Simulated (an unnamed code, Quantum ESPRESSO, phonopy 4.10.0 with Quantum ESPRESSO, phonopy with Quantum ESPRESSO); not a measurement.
## TlPbF3 (Pm-3m): converging finite-displacement phonons

Aim: how the phonons of TlPbF3 (Pm-3m) from displaced cells move with one setting.

Main program and level: Quantum ESPRESSO 7.5; DFT LDA, scalar-relativistic, plane waves, PseudoDojo norm-conserving pseudopotentials (first level).

The structure was built from a prototype and need not be the compound's stable phase.

## Step 1: The starting structure

Symmetry: Pm-3m, No. 221, cubic system. Conventional cell: a = 4.939 Å, b = 4.939 Å, c = 4.939 Å, α = 90.00°, β = 90.00°, γ = 90.00°. Nearest to Tl lie 12 F at 3.49 Å. Pb has 6 F at 2.47 Å nearest. Nearest to F lie 2 Pb at 2.47 Å. Farther neighbours and most contacts between anions are not listed.

Coordinates:

```cif
data_structure
_symmetry_space_group_name_H-M 'Pm-3m'
_symmetry_Int_Tables_number 221
_cell_length_a 4.9392
_cell_length_b 4.9392
_cell_length_c 4.9392
_cell_angle_alpha 90.000
_cell_angle_beta 90.000
_cell_angle_gamma 90.000
_cell_volume 120.50
loop_
_atom_site_label
_atom_site_type_symbol
_atom_site_symmetry_multiplicity
_atom_site_Wyckoff_symbol
_atom_site_fract_x
_atom_site_fract_y
_atom_site_fract_z
_atom_site_occupancy
Tl1 Tl 1 a 0.00000 0.00000 0.00000 1
Pb1 Pb 1 b 0.50000 0.50000 0.50000 1
F1 F 3 c 0.50000 0.50000 0.00000 1
```

## Step 2: A first look

A cheap run with smearing and empty bands tells whether the crystal has a gap, which sets the smearing width and the k meshes later on.

This step: DFT LDA, scalar-relativistic, plane waves, PAW; PAW set soft_1 (unnamed code).

input.yaml reads:

```yaml
crystal:
  lattice:
    - [4.9392, 0.0, 0.0]
    - [0.0, 4.9392, 0.0]
    - [0.0, 0.0, 4.9392]
  atoms:
    - { symbol: Tl, position: [0.0, 0.0, 0.0] }
    - { symbol: Pb, position: [0.5, 0.5, 0.5] }
    - { symbol: F, position: [0.5, 0.5, 0.0] }
    - { symbol: F, position: [0.5, 0.0, 0.5] }
    - { symbol: F, position: [0.0, 0.5, 0.5] }
kpoints:
  mp_grid: { grid: [4, 4, 4] }
hamiltonian:
  xc: lda
  pseudopotentials: { kind: paw, paw: { folder: soft_1 }, xc_functional: pbe }
scf:
  occupations: { method: gaussian, width: 0.1 }
output:
  forces: true
  stress: true
  eigenvalues: true
```

Run with:

```sh
$ dft run input.yaml --threads 4 --pin off --max-ram 9216MiB --backend cpu --events-out ev --progress --plain --runs-dir out
```

Numbers of over 12 decimals in the logs are rounded to 6 here.

What it wrote:

```text
Engine: dft, x86_64-unknown-linux-gnu
Pseudopotentials: kind: paw
Pseudopotential: Tl, paw, valence charge 13, recommended cutoff 420 eV (normal), soft_1/Tl.paw
Pseudopotential: Pb, paw, valence charge 14, recommended cutoff 420 eV (normal), soft_1/Pb.paw
Pseudopotential: F, paw, valence charge 7, recommended cutoff 420 eV (normal), soft_1/F.paw
Functional definition: SPW92
  exchange = slater_x
  correlation = pw_c
Crystal: 5 atoms, lattice volume = 120.495 Å³
Basis set: ecut = 420 eV, 2373 PW (Γ)
Bands: 29, of which v1, the nominal top of the filled ones, is band 24 counted from 1 (23 counted from 0)
Symmetry: 48 space group operations
Space group: Pm-3m (ITA 221), of the structure as read, at distance tolerance 4.9e-5 Å
k-points: 10 of 64
Non-local potential: Tl, projectors of the file, l = 0: 2, l = 1: 2, l = 2: 2, l = 3: 1
Non-local potential: Pb, projectors of the file, l = 0: 2, l = 1: 2, l = 2: 2, l = 3: 1
[...]
--- Forces (eV/Å), atoms counted from 1 ---
  atom   1  Tl     0.00000000     0.00000000     0.00000000
  atom   2  Pb     0.00000000    -0.00000000     0.00000000
  atom   3  F      0.00000000    -0.00000000     0.00000000
  atom   4  F      0.00000000    -0.00000000    -0.00000000
  atom   5  F      0.00000000    -0.00000000    -0.00000000
  max |Σ_I F_I| component: 1.56e-28 eV/Å
--- Stress (GPa, compression-positive) ---
       -5.961502      -0.000000      -0.000000
       -0.000000      -5.961502       0.000000
        0.000000       0.000000      -5.961502
  P = ⅓ Tr σ = -5.9615 GPa (-59.615 kbar)
--- Band table (eV; the first three rows and the last of 10) ---
  k-point 0: bands = [... 20 lower, 0.7023, 0.7932, 0.7932, 0.7932, 7.6411, 7.6411, 7.6411, 10.7823, ... 1 higher]
  k-point 1: bands = [... 20 lower, 0.7733, 0.7849, 0.7849, 1.0891, 6.6587, 7.6575, 7.6575, 9.2195, ... 1 higher]
  k-point 2: bands = [... 20 lower, 0.7877, 0.7877, 1.0377, 1.9828, 5.9949, 7.6823, 7.6823, 7.9802, ... 1 higher]
  k-point 9: bands = [... 20 lower, 1.0472, 1.0472, 1.0472, 3.7623, 6.9328, 6.9328, 6.9328, 7.1310, ... 1 higher]
[key lines of the parts left out:]
SCF converged after 10 iterations
Free energy (F): -25134.301859 eV
Fermi energy:    4.751246 eV
```

It took 1.7 s on 4 threads of Intel Xeon at 2.50GHz (Skylake/Cascade Lake), shared host; peak memory 0.41 GiB.

Worked out from the results:

* pressure: -5.962 GPa
* gap on the k-mesh: 1.987 eV
* volume per atom: 24.10 Å³

A gap of 2.0 eV opens on this mesh, so the crystal is taken as an insulator; the start stands at -6.0 GPa.

## Step 3: Relaxing the cell, Quantum ESPRESSO LDA

A level has its own equilibrium cell, which is sought here. Plane waves with PseudoDojo NC potentials: the basis doesn't move with the atoms and converges with the cutoff.

This step: DFT LDA, scalar-relativistic, plane waves, PseudoDojo norm-conserving pseudopotentials (Quantum ESPRESSO 7.5).

relax.py reads:

```python
import os
import numpy as np
from ase.io import read, write
from ase.calculators.espresso import Espresso, EspressoProfile
from ase.constraints import FixSymmetry
from ase.optimize import BFGS
from ase.filters import FrechetCellFilter

def calculator(label):
    return Espresso(profile=EspressoProfile(command='mpirun -n 4 pw.x -nk 4', pseudo_dir=os.path.abspath('pseudo')), directory=label,
                    pseudopotentials={'Tl': 'Tl.upf', 'Pb': 'Pb.upf', 'F': 'F.upf'}, kpts=(6, 6, 6),
                    input_data=dict(ecutwfc=88.0, ecutrho=352.0, occupations='smearing', smearing='gaussian', degauss=0.002, conv_thr=1e-10,
                                    mixing_beta=0.7, electron_maxstep=200, tprnfor=True, tstress=True))

atoms = read('POSCAR')
atoms.set_constraint(FixSymmetry(atoms, symprec=1e-3))
atoms.calc = calculator('relax')
opt = BFGS(FrechetCellFilter(atoms), trajectory='relax.traj')
if not opt.run(fmax=0.002, steps=80):
    raise RuntimeError('relaxation not converged')
print('cell', atoms.cell.cellpar().round(4), 'volume per atom', round(atoms.get_volume() / len(atoms), 4))
```

POSCAR reads:

```
Tl Pb F 
 1.0000000000000000
     4.9391999999999996    0.0000000000000000    0.0000000000000000
     0.0000000000000000    4.9391999999999996    0.0000000000000000
     0.0000000000000000    0.0000000000000000    4.9391999999999996
 Tl  Pb  F  
   1   1   3
Direct
  0.0000000000000000  0.0000000000000000  0.0000000000000000
  0.5000000000000000  0.5000000000000000  0.5000000000000000
  0.5000000000000000  0.5000000000000000  0.0000000000000000
  0.5000000000000000  0.0000000000000000  0.5000000000000000
  0.0000000000000000  0.5000000000000000  0.5000000000000000
```

Run with:

```sh
$ python relax.py
```

What it wrote:

```text
[clock times left out]
Step          Energy          fmax
BFGS:    0    -5571.353899        0.901819
BFGS:    1    -5571.388098        0.868395
BFGS:    2    -5571.730513        0.236895
BFGS:    3    -5571.750926        0.060820
BFGS:    4    -5571.752265        0.002931
BFGS:    5    -5571.752268        0.000038
cell [ 4.6765  4.6765  4.6765 90.     90.     90.    ] volume per atom 20.4544
```

Relaxation path:

```tsv
step	energy less that of the first step (eV)	volume (Å³)
1	0.0000	120.50
2	-0.0342	119.57
3	-0.3766	106.05
4	-0.3970	101.38
5	-0.3984	102.32
6	-0.3984	102.27
```

```tsv
conventional cell, symmetrised	before	after	change
a (Å)	4.939	4.676	-5.3 %
b (Å)	4.939	4.676	-5.3 %
c (Å)	4.939	4.676	-5.3 %
volume (Å³/atom)	24.10	20.45	-15.1 %
```

The relaxed structure:

```
Tl Pb F
1.0
     4.67648    0.00000    0.00000
     0.00000    4.67648    0.00000
     0.00000    0.00000    4.67648
Tl Pb F
1 1 3
Cartesian
  0.0000 0.0000 0.0000
  2.3382 2.3382 2.3382
  2.3382 2.3382 0.0000
  2.3382 0.0000 2.3382
  0.0000 2.3382 2.3382
```

Numbers from this step:

* volume per atom: 20.45 Å³

The cutoff is raised for this step, since the stress converges more slowly than the forces and a low one would shrink the cell.

## Step 4: Forces on displaced atoms, shift 0.02 Å

At the zone centre all cells move alike, so single atoms of the unit cell are moved, by 0.02 Å along the few directions that symmetry leaves unlike.

forces.py reads:

```python
import os
import numpy as np
from ase.io import read, write
from ase.calculators.espresso import Espresso, EspressoProfile
from glob import glob

def calculator(label):
    return Espresso(profile=EspressoProfile(command='mpirun -n 4 pw.x -nk 4', pseudo_dir=os.path.abspath('pseudo')), directory=label,
                    pseudopotentials={'Tl': 'Tl.upf', 'Pb': 'Pb.upf', 'F': 'F.upf'}, kpts=(6, 6, 6),
                    input_data=dict(ecutwfc=68.0, ecutrho=272.0, occupations='smearing', smearing='gaussian', degauss=0.002, conv_thr=1e-10,
                                    mixing_beta=0.7, electron_maxstep=200, tprnfor=True, tstress=False))

forces = []
for name in sorted(glob('POSCAR-*')):
    atoms = read(name, format='vasp')
    atoms.calc = calculator(name.replace('POSCAR', 'disp'))
    forces.append(atoms.get_forces())
    print(name, 'energy', round(atoms.get_potential_energy(), 6), 'eV  largest force', round(float(abs(forces[-1]).max()), 5), 'eV/A', flush=True)
np.save('forces.npy', np.array(forces))
```

POSCAR reads:

```
Tl Pb F 
 1.0000000000000000
     4.6764811999999978    0.0000000000000000    0.0000000000000000
     0.0000000000000000    4.6764811999999978    0.0000000000000000
     0.0000000000000000    0.0000000000000000    4.6764811999999978
 Tl  Pb  F  
   1   1   3
Direct
  0.0000000000000000  0.0000000000000000  0.0000000000000000
  0.5000000000000000  0.5000000000000000  0.5000000000000000
  0.5000000000000000  0.5000000000000000  0.0000000000000000
  0.5000000000000000  0.0000000000000000  0.5000000000000000
  0.0000000000000000  0.5000000000000000  0.5000000000000000
```

displace.py reads:

```python
import phonopy
from phonopy.interface.calculator import read_crystal_structure, write_supercells_with_displacements

cell, info = read_crystal_structure('POSCAR', interface_mode='vasp')
ph = phonopy.Phonopy(cell, supercell_matrix=[1, 1, 1], primitive_matrix='P')
ph.generate_displacements(distance=0.02)
write_supercells_with_displacements('vasp', ph.supercell, ph.supercells_with_displacements)
ph.save('phonopy_disp.yaml')
print(len(ph.supercells_with_displacements), 'displaced supercells of', len(ph.supercell), 'atoms')
```

Run with:

```sh
$ python displace.py
$ python forces.py
```

What it wrote:

```text
POSCAR-001 energy -5571.652398 eV  largest force 0.01616 eV/A
POSCAR-002 energy -5571.651079 eV  largest force 0.12163 eV/A
POSCAR-003 energy -5571.651994 eV  largest force 0.06793 eV/A
```

The largest force components lie between 0.016 and 0.12 eV/Å.

## Step 5: From forces to phonons, shift 0.02 Å

Forces over shifts give the constants, symmetry fills in the rest, and the drift of the forces is removed so that the acoustic modes vanish at Γ.

phonons.py reads:

```python
import numpy as np
import phonopy

ph = phonopy.load('phonopy_disp.yaml', produce_fc=False, is_nac=False)
f = np.load('forces.npy')
ph.forces = f - f.mean(axis=1, keepdims=True)
ph.produce_force_constants()
ph.symmetrize_force_constants()
ph.run_qpoints([[0, 0, 0]])
print('THz', np.round(ph.qpoints.frequencies[0], 3))
ph.set_irreps([0, 0, 0], degeneracy_tolerance=0.05)
ph.show_irreps()
```

Run with:

```sh
$ python phonons.py
```

What it wrote:

```text
THz [-3.839 -3.839 -3.839 -2.997 -2.997 -2.997 -0.     0.     0.     0.855
  0.855  0.855  7.591  7.591  7.591]

-------------------------------
  Irreducible representations
-------------------------------
q-point: [0. 0. 0.]
Point group: m-3m
Point group at q-point: m-3m

Original rotation matrices:

     1         2         3         4         5         6
 --------  --------  --------  --------  --------  --------
  1  0  0  -1  0  0   0 -1  0   0  1  0  -1  0  0   1  0  0
  0  1  0   0 -1  0   1  0  0  -1  0  0   0 -1  0   0  1  0
  0  0  1   0  0 -1   0  0  1   0  0 -1   0  0  1   0  0 -1

     7         8         9        10        11        12
 --------  --------  --------  --------  --------  --------
  0  1  0   0 -1  0   1  0  0  -1  0  0   0 -1  0   0  1  0
 -1  0  0   1  0  0   0 -1  0   0  1  0  -1  0  0   1  0  0
  0  0  1   0  0 -1   0  0 -1   0  0  1   0  0 -1   0  0  1

    13        14        15        16        17        18
 --------  --------  --------  --------  --------  --------
 -1  0  0   1  0  0   0  1  0   0 -1  0   0  0  1   0  0 -1
  0  1  0   0 -1  0   1  0  0  -1  0  0   1  0  0  -1  0  0
  0  0 -1   0  0  1   0  0 -1   0  0  1   0  1  0   0 -1  0

    19        20        21        22        23        24
 --------  --------  --------  --------  --------  --------
  0  0  1   0  0 -1   0  0  1   0  0 -1   0  0  1   0  0 -1
  0 -1  0   0  1  0  -1  0  0   1  0  0   0  1  0   0 -1  0
  1  0  0  -1  0  0   0 -1  0   0  1  0  -1  0  0   1  0  0

    25        26        27        28        29        30
 --------  --------  --------  --------  --------  --------
  0  0 -1   0  0  1   0  0 -1   0  0  1   0  0 -1   0  0  1
  1  0  0  -1  0  0   0 -1  0   0  1  0  -1  0  0   1  0  0
  0 -1  0   0  1  0  -1  0  0   1  0  0   0  1  0   0 -1  0

    31        32        33        34        35        36
 --------  --------  --------  --------  --------  --------
  0  0 -1   0  0  1   0  1  0   0 -1  0   1  0  0  -1  0  0
[...]
37        38        39        40        41        42
 --------  --------  --------  --------  --------  --------
[...]
43        44        45        46        47        48
 --------  --------  --------  --------  --------  --------
[...]
Transformation matrix:

 1.000  0.000  0.000
 0.000  1.000  0.000
 0.000  0.000  1.000

Rotation matrices after transformation matrix:

     E         i        C4        S4       C4^2       sgh
 --------  --------  --------  --------  --------  --------
[...]
C4        S4       C4^2       sgh       C2        sgd
 --------  --------  --------  --------  --------  --------
[...]
C4^2       sgh       C2        sgd       C3        S6
 --------  --------  --------  --------  --------  --------
[...]
C2        sgd       C3        S6        C4        S4
 --------  --------  --------  --------  --------  --------
[...]
C3        S6        C2        sgd       C3        S6
 --------  --------  --------  --------  --------  --------
[...]
C4        S4        C3        S6        C4        S4
 --------  --------  --------  --------  --------  --------
[...]
0  1  0   0 -1  0   0  0  1   0  0 -1   0  0  1   0  0 -1
  1  0  0  -1  0  0   1  0  0  -1  0  0   0 -1  0   0  1  0

    C3        S6        C2        sgd       C3        S6
 --------  --------  --------  --------  --------  --------
  0 -1  0   0  1  0  -1  0  0   1  0  0   0 -1  0   0  1  0
  0  0  1   0  0 -1   0  0  1   0  0 -1   0  0 -1   0  0  1
 -1  0  0   1  0  0   0  1  0   0 -1  0   1  0  0  -1  0  0

    C2        sgd       C3        S6        C4        S4
 --------  --------  --------  --------  --------  --------
 -1  0  0   1  0  0   0  1  0   0 -1  0   1  0  0  -1  0  0
  0  0 -1   0  0  1   0  0 -1   0  0  1   0  0 -1   0  0  1
  0 -1  0   0  1  0  -1  0  0   1  0  0   0  1  0   0 -1  0

Character table:

  1 (  -3.839): T1u
    ( 3,   0.0) ( 3, 180.0) ( 1,   0.0) ( 1, 180.0) ( 1, 180.0) ( 1,   0.0)
    ( 1,   0.0) ( 1, 180.0) ( 1, 180.0) ( 1,   0.0) ( 1, 180.0) ( 1,   0.0)
    ( 1, 180.0) ( 1,   0.0) ( 1, 180.0) ( 1,   0.0) ( 0,   0.0) ( 0,   0.0)
    ( 1, 180.0) ( 1,   0.0) ( 0,   0.0) ( 0,   0.0) ( 1,   0.0) ( 1, 180.0)
    ( 0,   0.0) ( 0,   0.0) ( 1, 180.0) ( 1,   0.0) ( 0,   0.0) ( 0,   0.0)
    ( 1,   0.0) ( 1, 180.0) ( 0,   0.0) ( 0,   0.0) ( 1,   0.0) ( 1, 180.0)
    ( 0,   0.0) ( 0,   0.0) ( 1, 180.0) ( 1,   0.0) ( 0,   0.0) ( 0,   0.0)
    ( 1, 180.0) ( 1,   0.0) ( 0,   0.0) ( 0,   0.0) ( 1,   0.0) ( 1, 180.0)

  4 (  -2.997): T2u
    ( 3,   0.0) ( 3, 180.0) ( 1, 180.0) ( 1,   0.0) ( 1, 180.0) ( 1,   0.0)
    ( 1, 180.0) ( 1,   0.0) ( 1, 180.0) ( 1,   0.0) ( 1,   0.0) ( 1, 180.0)
    ( 1, 180.0) ( 1,   0.0) ( 1,   0.0) ( 1, 180.0) ( 0,   0.0) ( 0,   0.0)
    ( 1,   0.0) ( 1, 180.0) ( 0,   0.0) ( 0,   0.0) ( 1, 180.0) ( 1,   0.0)
    ( 0,   0.0) ( 0,   0.0) ( 1,   0.0) ( 1, 180.0) ( 0,   0.0) ( 0,   0.0)
    ( 1, 180.0) ( 1,   0.0) ( 0,   0.0) ( 0,   0.0) ( 1, 180.0) ( 1,   0.0)
    ( 0,   0.0) ( 0,   0.0) ( 1,   0.0) ( 1, 180.0) ( 0,   0.0) ( 0,   0.0)
    ( 1,   0.0) ( 1, 180.0) ( 0,   0.0) ( 0,   0.0) ( 1, 180.0) ( 1,   0.0)

  7 (  -0.000): T1u
[...]
10 (   0.855): T1u
[...]
13 (   7.591): T1u
    ( 3,   0.0) ( 3, 180.0) ( 1,   0.0) ( 1, 180.0) ( 1, 180.0) ( 1,   0.0)
    ( 1,   0.0) ( 1, 180.0) ( 1, 180.0) ( 1,   0.0) ( 1, 180.0) ( 1,   0.0)
    ( 1, 180.0) ( 1,   0.0) ( 1, 180.0) ( 1,   0.0) ( 0,   0.0) ( 0,   0.0)
    ( 1, 180.0) ( 1,   0.0) ( 0,   0.0) ( 0,   0.0) ( 1,   0.0) ( 1, 180.0)
    ( 0,   0.0) ( 0,   0.0) ( 1, 180.0) ( 1,   0.0) ( 0,   0.0) ( 0,   0.0)
    ( 1,   0.0) ( 1, 180.0) ( 0,   0.0) ( 0,   0.0) ( 1,   0.0) ( 1, 180.0)
    ( 0,   0.0) ( 0,   0.0) ( 1, 180.0) ( 1,   0.0) ( 0,   0.0) ( 0,   0.0)
    ( 1, 180.0) ( 1,   0.0) ( 0,   0.0) ( 0,   0.0) ( 1,   0.0) ( 1, 180.0)
```

Numbers from this step:

* highest optical zone-centre mode (no LO-TO term): 253.2 cm⁻¹
* lowest optical zone-centre mode: -128.1 cm⁻¹

No LO-TO term; unit eigenvectors of the mass-weighted matrix. The modes at Γ (shares of kinetic energy by element, %) (negative means imaginary):

```tsv
mode	frequency (cm⁻¹)	symmetry	Tl %	Pb %	F %
1	-128.1	T1u	7	1	92
2	-128.1	T1u	7	1	92
3	-128.1	T1u	7	1	92
4	-100.0	T2u	0	0	100
5	-100.0	T2u	0	0	100
6	-100.0	T2u	0	0	100
7	0.0	T1u	44	44	12
8	0.0	T1u	44	44	12
9	0.0	T1u	44	44	12
10	28.5	T1u	50	43	8
11	28.5	T1u	50	43	8
12	28.5	T1u	50	43	8
13	253.2	T1u	0	12	88
14	253.2	T1u	0	12	88
15	253.2	T1u	0	12	88
```

Displacements in mode 2 (-128.1 cm⁻¹), the largest set to 1:
```
Tl1  0.00  0.08 -0.12
Pb2  0.00  0.03 -0.04
F3   0.00 -0.66 -0.25
F4   0.00  0.16  1.00
F5   0.00 -0.66  1.00
```

Displacements in mode 13 (253.2 cm⁻¹), the largest set to 1:
```
Tl1  0.00  0.00  0.00
Pb2  0.00 -0.01 -0.11
F3   0.00  0.01  1.00
F4   0.00  0.07  0.10
F5   0.00  0.01  0.10
```

The lowest optical mode at Γ is imaginary, 128i cm⁻¹.

## Step 6: Displaced cells, shift 0.001 Å

A small shift can drown in the noise of the forces and a large one picks up anharmonic terms, so the shift is scanned.

forces.py is that of step 4.

POSCAR is that of step 4.

displace.py, as its differences from that of step 4:

```diff
@@ -5,3 +5,3 @@
 ph = phonopy.Phonopy(cell, supercell_matrix=[1, 1, 1], primitive_matrix='P')
-ph.generate_displacements(distance=0.02)
+ph.generate_displacements(distance=0.001)
 write_supercells_with_displacements('vasp', ph.supercell, ph.supercells_with_displacements)
```

Run with:

```sh
$ python displace.py
$ python forces.py
```

What it wrote:

```text
POSCAR-001 energy -5571.652295 eV  largest force 0.00082 eV/A
POSCAR-002 energy -5571.652292 eV  largest force 0.00603 eV/A
POSCAR-003 energy -5571.652294 eV  largest force 0.00339 eV/A
```

The largest force components lie between 8.2e-4 and 0.0060 eV/Å; forces this small want a tight SCF.

## Step 7: Force constants by phonopy, shift 0.001 Å

phonons.py is that of step 5.

Run with:

```sh
$ python phonons.py
```

What it wrote:

```text
THz [-3.799 -3.799 -3.799 -2.994 -2.994 -2.994 -0.    -0.    -0.     0.817
  0.817  0.817  7.565  7.565  7.565]

-------------------------------
  Irreducible representations
-------------------------------
q-point: [0. 0. 0.]
Point group: m-3m
Point group at q-point: m-3m

Original rotation matrices:

     1         2         3         4         5         6
 --------  --------  --------  --------  --------  --------
  1  0  0  -1  0  0   0 -1  0   0  1  0  -1  0  0   1  0  0
  0  1  0   0 -1  0   1  0  0  -1  0  0   0 -1  0   0  1  0
  0  0  1   0  0 -1   0  0  1   0  0 -1   0  0  1   0  0 -1

     7         8         9        10        11        12
 --------  --------  --------  --------  --------  --------
[...]
13        14        15        16        17        18
 --------  --------  --------  --------  --------  --------
[...]
37        38        39        40        41        42
[...]
43        44        45        46        47        48
[...]
Transformation matrix:

 1.000  0.000  0.000
 0.000  1.000  0.000
[...]
C2        sgd       C3        S6        C4        S4
[...]
C3        S6        C2        sgd       C3        S6
[...]
C4        S4        C3        S6        C4        S4
[...]
C3        S6        C2        sgd       C3        S6
 --------  --------  --------  --------  --------  --------
[...]
C2        sgd       C3        S6        C4        S4
 --------  --------  --------  --------  --------  --------
[...]
0  0 -1   0  0  1   0  0 -1   0  0  1   0  0 -1   0  0  1
  0 -1  0   0  1  0  -1  0  0   1  0  0   0  1  0   0 -1  0

Character table:

  1 (  -3.799): T1u
    ( 3,   0.0) ( 3, 180.0) ( 1,   0.0) ( 1, 180.0) ( 1, 180.0) ( 1,   0.0)
    ( 1,   0.0) ( 1, 180.0) ( 1, 180.0) ( 1,   0.0) ( 1, 180.0) ( 1,   0.0)
    ( 1, 180.0) ( 1,   0.0) ( 1, 180.0) ( 1,   0.0) ( 0,   0.0) ( 0,   0.0)
[...]
4 (  -2.994): T2u
[...]
7 (  -0.000): T1u
[...]
10 (   0.817): T1u
[...]
13 (   7.565): T1u
[...]
( 0,   0.0) ( 0,   0.0) ( 1, 180.0) ( 1,   0.0) ( 0,   0.0) ( 0,   0.0)
    ( 1, 180.0) ( 1,   0.0) ( 0,   0.0) ( 0,   0.0) ( 1,   0.0) ( 1, 180.0)
```

The highest optical mode goes from 253.2 cm⁻¹ in the first run to 252.3 cm⁻¹ in the same cell.

[end of part 1 of 3]

[Host names and launcher messages were left out of these logs when they were recorded.]

[Logs are printed without paths, hosts, clocks, repeated set-up lines and the standing remarks that a program may print on its own settings, such as how far it seeks lower states.]

[Hosts, paths, dates, database ids (printed as entryN), source tags and the programs' standing remarks are cut or masked in the printed files.]
